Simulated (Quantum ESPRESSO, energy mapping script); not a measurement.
## Spin model of TiBr2 monolayer from collinear orders

Wanted: the magnetic order of TiBr2 monolayer, its couplings and an estimate of its ordering temperature, by PBE+U (3 eV), QE, GBRV.

Calculated with Quantum ESPRESSO 7.5; PBE with U = 3 eV on Ti d, ortho-atomic projectors; plane waves, U on orthogonalised atomic orbitals unless named otherwise, collinear spin, no spin–orbit coupling.

Most raw output is cut from this account.

## Step 1: The starting structure

The cell holds 3 atoms: 1 Ti and 2 Br. Cell: a = 3.629 Å, b = 3.629 Å, c = 18.246 Å, α = 90.0°, β = 90.0°, γ = 120.0°. It derives from TiBr2. one layer cut from the bulk crystal, unrelaxed, 15 A of vacuum. Vacuum lies along c.

A Hubbard U penalises fractional filling of the shell. It raises the cost of virtual hops to the neighbours, so couplings that rest on such hops usually weaken. These runs use Quantum ESPRESSO.

## Step 2: A first run with parallel moments

One run in the crystal's own cell, under PBE with U = 2.4 eV on Ti d, ortho-atomic projectors, Quantum ESPRESSO with GBRV potentials, shows which elements keep a moment. Transition or f elements with 0.3 μB or more enter the spin model; moments induced on other atoms do not.

pw.in

```
&control
  calculation = 'scf'
  prefix = 'pw'
  outdir = './tmp/'
  pseudo_dir = './pseudo/'
  verbosity = 'low'
/
&system
  ibrav = 0
  nat = 3
  ntyp = 2
  ecutwfc = 45
  ecutrho = 360
  nbnd = 22
  occupations = 'smearing'
  smearing = 'fd'
  degauss = 0.00367493
  nspin = 2
  starting_magnetization(1) = 0.0833
/
&electrons
  conv_thr = 7.5e-09
  electron_maxstep = 120
  mixing_beta = 0.3
  mixing_mode = 'plain'
/
ATOMIC_SPECIES
  Ti 47.8670 Ti.upf
  Br 79.9040 Br.upf
CELL_PARAMETERS angstrom
  3.62899989 0.00000000 0.00000000
  -1.81449994 3.14280610 0.00000000
  0.00000000 0.00000000 18.24600000
ATOMIC_POSITIONS crystal
  Ti 0.00000000 0.00000000 0.50000000
  Br 0.66666667 0.33333333 0.58895100
  Br 0.33333333 0.66666667 0.41104900
K_POINTS automatic
  8 8 1 0 0 0
HUBBARD {ortho-atomic}
U Ti-3d 2.4
```

The run is started by

```sh
$ OMP_NUM_THREADS=1 mpirun -n 4 pw.x -nk 4 -in pw.in > pw.out
```

Wall time 64 s (4 MPI ranks of Arm Neoverse V2, shared host); peak memory 1.1 GiB.

Spin moment in the sphere by atom:

```tsv
atom	spin moment in the sphere (μB)
Ti1	1.53
Br2	0.00
Br3	0.00
```

The run ends ferromagnetic; Ti carries the moments.

## Step 3: Run 1 (parallel; cell A, 6 atoms)

The parallel order is the zero of energy for this cell and mesh.

The potential files are GBRV's for PBE; pw.x takes the functional from them.

pw.in

```
&control
  calculation = 'scf'
  prefix = 'pw'
  outdir = './tmp/'
  pseudo_dir = './pseudo/'
  verbosity = 'low'
/
&system
  ibrav = 0
  nat = 6
  ntyp = 2
  ecutwfc = 45
  ecutrho = 360
  nbnd = 39
  occupations = 'smearing'
  smearing = 'fd'
  degauss = 0.00367493
  nspin = 2
  starting_magnetization(1) = 0.0833
/
&electrons
  conv_thr = 1.5e-08
  electron_maxstep = 120
  mixing_beta = 0.3
  mixing_mode = 'plain'
/
ATOMIC_SPECIES
  Ti 47.8670 Ti.upf
  Br 79.9040 Br.upf
CELL_PARAMETERS angstrom
  3.62899989 0.00000000 0.00000000
  -3.62899989 6.28561219 0.00000000
  0.00000000 0.00000000 18.24600000
ATOMIC_POSITIONS crystal
  Ti 0.00000000 0.00000000 0.50000000
  Ti 0.00000000 0.50000000 0.50000000
  Br 0.66666667 0.16666667 0.58895100
  Br 0.66666667 0.66666667 0.58895100
  Br 0.33333333 0.33333333 0.41104900
  Br 0.33333333 0.83333333 0.41104900
K_POINTS automatic
  12 6 1 0 0 0
HUBBARD {ortho-atomic}
U Ti-3d 3
```

It took 4.3 min on 4 MPI ranks; peak memory 2.5 GiB; 17 min of CPU time.

Spin moment in the sphere by atom:

```tsv
atom	spin moment in the sphere (μB)
Ti1	1.59
Ti2	1.59
Br3	0.00
Br4	0.00
Br5	0.00
Br6	0.00
```

The run ends ferromagnetic.

## Step 4: Compensated +− start in cell A (6 atoms)

This order reverses 4 of the 6 neighbours at 3.63 Å and 4 of the 6 neighbours at 6.29 Å, counted for an average magnetic atom.

Edit pw.in of step 3 so:

```diff
@@ -10,6 +10,6 @@
   nat = 6
-  ntyp = 2
+  ntyp = 3
   ecutwfc = 45
   ecutrho = 360
-  nbnd = 39
+  nbnd = 38
   occupations = 'smearing'
@@ -19,2 +19,3 @@
   starting_magnetization(1) = 0.0833
+  starting_magnetization(2) = -0.0833
 /
@@ -27,3 +28,4 @@
 ATOMIC_SPECIES
-  Ti 47.8670 Ti.upf
+  Ti1 47.8670 Ti.upf
+  Ti2 47.8670 Ti.upf
   Br 79.9040 Br.upf
@@ -34,4 +36,4 @@
 ATOMIC_POSITIONS crystal
-  Ti 0.00000000 0.00000000 0.50000000
-  Ti 0.00000000 0.50000000 0.50000000
+  Ti1 0.00000000 0.00000000 0.50000000
+  Ti2 0.00000000 0.50000000 0.50000000
   Br 0.66666667 0.16666667 0.58895100
@@ -43,2 +45,3 @@
 HUBBARD {ortho-atomic}
-U Ti-3d 3
+U Ti1-3d 3
+U Ti2-3d 3
```

It took 6.5 min on 4 MPI ranks; peak memory 2.5 GiB.

Spin moment in the sphere by atom:

```tsv
atom	spin moment in the sphere (μB)
Ti1	1.55
Ti2	-1.55
Br3	0.00
Br4	0.00
Br5	0.00
Br6	0.00
```

The run ends antiferromagnetic, 61.19 meV a magnetic atom below the parallel order of its cell, a difference that unlike orbital or electronic states can set, not exchange alone.

## Step 5: Parallel start in cell B (9 atoms)

The parallel order again, as the reference for this cell.

pw.in

```
&control
  calculation = 'scf'
  prefix = 'pw'
  outdir = './tmp/'
  pseudo_dir = './pseudo/'
  verbosity = 'low'
/
&system
  ibrav = 0
  nat = 9
  ntyp = 2
  ecutwfc = 45
  ecutrho = 360
  nbnd = 57
  occupations = 'smearing'
  smearing = 'fd'
  degauss = 0.00367493
  nspin = 2
  starting_magnetization(1) = 0.0833
/
&electrons
  conv_thr = 2.2e-08
  electron_maxstep = 120
  mixing_beta = 0.3
  mixing_mode = 'plain'
/
ATOMIC_SPECIES
  Ti 47.8670 Ti.upf
  Br 79.9040 Br.upf
CELL_PARAMETERS angstrom
  3.62899989 0.00000000 0.00000000
  -5.44349983 9.42841828 0.00000000
  0.00000000 0.00000000 18.24600000
ATOMIC_POSITIONS crystal
  Ti 0.00000000 0.00000000 0.50000000
  Ti 0.00000000 0.33333333 0.50000000
  Ti 0.00000000 0.66666667 0.50000000
  Br 0.66666667 0.11111111 0.58895100
  Br 0.66666667 0.44444444 0.58895100
  Br 0.66666667 0.77777778 0.58895100
  Br 0.33333333 0.22222222 0.41104900
  Br 0.33333333 0.55555556 0.41104900
  Br 0.33333333 0.88888889 0.41104900
K_POINTS automatic
  12 4 1 0 0 0
HUBBARD {ortho-atomic}
U Ti-3d 3
```

Run time: 7.7 min. Hardware: 4 MPI ranks; peak memory 3.8 GiB.

The run ends ferromagnetic. For each magnetic atom its energy differs from the parallel run of the first cell by 0.00 meV, an error that one common reference would have brought in.

## Step 6: Run 4 (uncompensated ++−; cell B, 9 atoms)

This order reverses 2.67 of the 6 neighbours at 3.63 Å and 4 of the 6 neighbours at 6.29 Å, counted for an average magnetic atom.

Edit pw.in of step 5 so:

```diff
@@ -10,6 +10,6 @@
   nat = 9
-  ntyp = 2
+  ntyp = 3
   ecutwfc = 45
   ecutrho = 360
-  nbnd = 57
+  nbnd = 55
   occupations = 'smearing'
@@ -19,2 +19,3 @@
   starting_magnetization(1) = 0.0833
+  starting_magnetization(2) = -0.0833
 /
@@ -27,3 +28,4 @@
 ATOMIC_SPECIES
-  Ti 47.8670 Ti.upf
+  Ti1 47.8670 Ti.upf
+  Ti2 47.8670 Ti.upf
   Br 79.9040 Br.upf
@@ -34,5 +36,5 @@
 ATOMIC_POSITIONS crystal
-  Ti 0.00000000 0.00000000 0.50000000
-  Ti 0.00000000 0.33333333 0.50000000
-  Ti 0.00000000 0.66666667 0.50000000
+  Ti1 0.00000000 0.00000000 0.50000000
+  Ti1 0.00000000 0.33333333 0.50000000
+  Ti2 0.00000000 0.66666667 0.50000000
   Br 0.66666667 0.11111111 0.58895100
@@ -46,2 +48,3 @@
 HUBBARD {ortho-atomic}
-U Ti-3d 3
+U Ti1-3d 3
+U Ti2-3d 3
```

Elapsed: 13 min, on 4 MPI ranks; peak memory 3.8 GiB; 53 min of CPU time.

The run ends ferrimagnetic, 40.91 meV a magnetic atom below the parallel order of its cell, a difference that unlike orbital or electronic states can set, not exchange alone.

## Step 7: Run 5 (parallel; cell C, 9 atoms)

This run holds the same structure in another cell (a 3.629 → 6.286 Å, γ 120.0 → 30.0°).

pw.in

```
&control
  calculation = 'scf'
  prefix = 'pw'
  outdir = './tmp/'
  pseudo_dir = './pseudo/'
  verbosity = 'low'
/
&system
  ibrav = 0
  nat = 9
  ntyp = 2
  ecutwfc = 45
  ecutrho = 360
  nbnd = 57
  occupations = 'smearing'
  smearing = 'fd'
  degauss = 0.00367493
  nspin = 2
  starting_magnetization(1) = 0.0833
/
&electrons
  conv_thr = 2.2e-08
  electron_maxstep = 120
  mixing_beta = 0.3
  mixing_mode = 'plain'
/
ATOMIC_SPECIES
  Ti 47.8670 Ti.upf
  Br 79.9040 Br.upf
CELL_PARAMETERS angstrom
  0.00000000 6.28561219 0.00000000
  -5.44349983 9.42841828 0.00000000
  0.00000000 0.00000000 18.24600000
ATOMIC_POSITIONS crystal
  Ti 0.00000000 0.00000000 0.50000000
  Ti 0.00000000 0.33333333 0.50000000
  Ti 0.00000000 0.66666667 0.50000000
  Br 0.66666667 0.66666667 0.58895100
  Br 0.66666667 0.00000000 0.58895100
  Br 0.66666667 0.33333333 0.58895100
  Br 0.33333333 0.00000000 0.41104900
  Br 0.33333333 0.33333333 0.41104900
  Br 0.33333333 0.66666667 0.41104900
K_POINTS automatic
  11 11 1 0 0 0
HUBBARD {ortho-atomic}
U Ti-3d 3
```

Run time: 9.9 min. Hardware: 4 MPI ranks; peak memory 4.1 GiB; 40 min of CPU time.

The run ends ferromagnetic. For each magnetic atom its energy differs from the parallel run of the first cell by 0.00 meV, an error that one common reference would have brought in.

## Step 8: Run 6 (uncompensated ++−; cell C, 9 atoms)

This order reverses 4 of the 6 neighbours at 3.63 Å and 0 of the 6 neighbours at 6.29 Å, counted for an average magnetic atom.

Edit pw.in of step 7 so:

```diff
@@ -10,6 +10,6 @@
   nat = 9
-  ntyp = 2
+  ntyp = 3
   ecutwfc = 45
   ecutrho = 360
-  nbnd = 57
+  nbnd = 55
   occupations = 'smearing'
@@ -19,2 +19,3 @@
   starting_magnetization(1) = 0.0833
+  starting_magnetization(2) = -0.0833
 /
@@ -27,3 +28,4 @@
 ATOMIC_SPECIES
-  Ti 47.8670 Ti.upf
+  Ti1 47.8670 Ti.upf
+  Ti2 47.8670 Ti.upf
   Br 79.9040 Br.upf
@@ -34,5 +36,5 @@
 ATOMIC_POSITIONS crystal
-  Ti 0.00000000 0.00000000 0.50000000
-  Ti 0.00000000 0.33333333 0.50000000
-  Ti 0.00000000 0.66666667 0.50000000
+  Ti1 0.00000000 0.00000000 0.50000000
+  Ti1 0.00000000 0.33333333 0.50000000
+  Ti2 0.00000000 0.66666667 0.50000000
   Br 0.66666667 0.66666667 0.58895100
@@ -46,2 +48,3 @@
 HUBBARD {ortho-atomic}
-U Ti-3d 3
+U Ti1-3d 3
+U Ti2-3d 3
```

It took 16 min on 4 MPI ranks; peak memory 4.4 GiB.

The run ends ferrimagnetic, 603.97 meV a magnetic atom above the parallel order of its cell, a difference that unlike orbital or electronic states can set, not exchange alone (energies taken at zero occupation width, not the printed F).

## Step 9: Parallel start in cell D (12 atoms)

A new cell needs its own zero of energy.

pw.in

```
&control
  calculation = 'scf'
  prefix = 'pw'
  outdir = './tmp/'
  pseudo_dir = './pseudo/'
  verbosity = 'low'
/
&system
  ibrav = 0
  nat = 12
  ntyp = 2
  ecutwfc = 45
  ecutrho = 360
  nbnd = 74
  occupations = 'smearing'
  smearing = 'fd'
  degauss = 0.00367493
  nspin = 2
  starting_magnetization(1) = 0.0833
/
&electrons
  conv_thr = 3.0e-08
  electron_maxstep = 120
  mixing_beta = 0.3
  mixing_mode = 'plain'
/
ATOMIC_SPECIES
  Ti 47.8670 Ti.upf
  Br 79.9040 Br.upf
CELL_PARAMETERS angstrom
  0.00000000 6.28561219 0.00000000
  -7.25799978 12.57122438 0.00000000
  0.00000000 0.00000000 18.24600000
ATOMIC_POSITIONS crystal
  Ti 0.00000000 0.00000000 0.50000000
  Ti 0.00000000 0.25000000 0.50000000
  Ti 0.00000000 0.50000000 0.50000000
  Ti 0.00000000 0.75000000 0.50000000
  Br 0.66666667 0.75000000 0.58895100
  Br 0.66666667 0.00000000 0.58895100
  Br 0.66666667 0.25000000 0.58895100
  Br 0.66666667 0.50000000 0.58895100
  Br 0.33333333 0.00000000 0.41104900
  Br 0.33333333 0.25000000 0.41104900
  Br 0.33333333 0.50000000 0.41104900
  Br 0.33333333 0.75000000 0.41104900
K_POINTS automatic
  12 6 1 0 0 0
HUBBARD {ortho-atomic}
U Ti-3d 3
```

Run time: 27 min. Hardware: 4 MPI ranks; peak memory 6.7 GiB.

The run was stopped unfinished when the time set aside for it ran out, so what it printed is not taken as a result.

## Step 10: Mapping onto a Heisenberg model

Each energy difference is a sum of couplings weighted by the pairs that the order reverses. A few near shells are fitted to the differences by least squares. Energies are those extrapolated to zero occupation width, not the free energies F.

The orders side by side; each is measured from the parallel order in the same cell and on the same mesh:

```tsv
order	atoms	energy (meV a magnetic atom)	moments (μB)	moments kept as typed	opposed neighbours at 3.63, 6.29 Å
parallel in cell A	6	0.00	1.59	yes	0, 0
compensated +− in cell A	6	-61.19	1.55	yes	4, 4
parallel in cell B	9	0.00	1.59	yes	0, 0
uncompensated ++− in cell B	9	-40.91	1.55 to 1.57	yes	2.67, 4
parallel in cell C	9	0.00	1.59	yes	0, 0
uncompensated ++− in cell C	9	603.97	1.46 to 1.58	yes	4, 0
```

Fitted to E = −Σ J e·e over ordered pairs of unit vectors (J > 0 favours parallel moments):

```tsv
pair	distance (Å)	neighbours	J (meV)
Ti–Ti	3.63	6	71.1
Ti–Ti	6.29	6	-65.7
```

## Step 11: Outcome

| Quantity | Value |
| --- | --- |
| couplings | not to be trusted |

What this shows: The warning signs here (some orders are gapless and others have a gap; open shells started apart) can come from unlike orbital states, and these open shells were not started from one set of occupation matrices, so the fitted couplings are not taken as the crystal's.

[Logs and program files are shortened in this print: banners, set-up blocks, solver, clock and traceback lines can be left out without a mark of their own.]

[Logs are printed without paths, hosts, clocks, repeated set-up lines and the standing remarks that a program may print on its own settings, such as how far it seeks lower states.]

[Hosts, paths, dates, database ids (printed as entryN), source tags and the programs' standing remarks are cut or masked in the printed files.]

[Where a cell is said to come from a database of computed structures, the database is the Materials Project.]
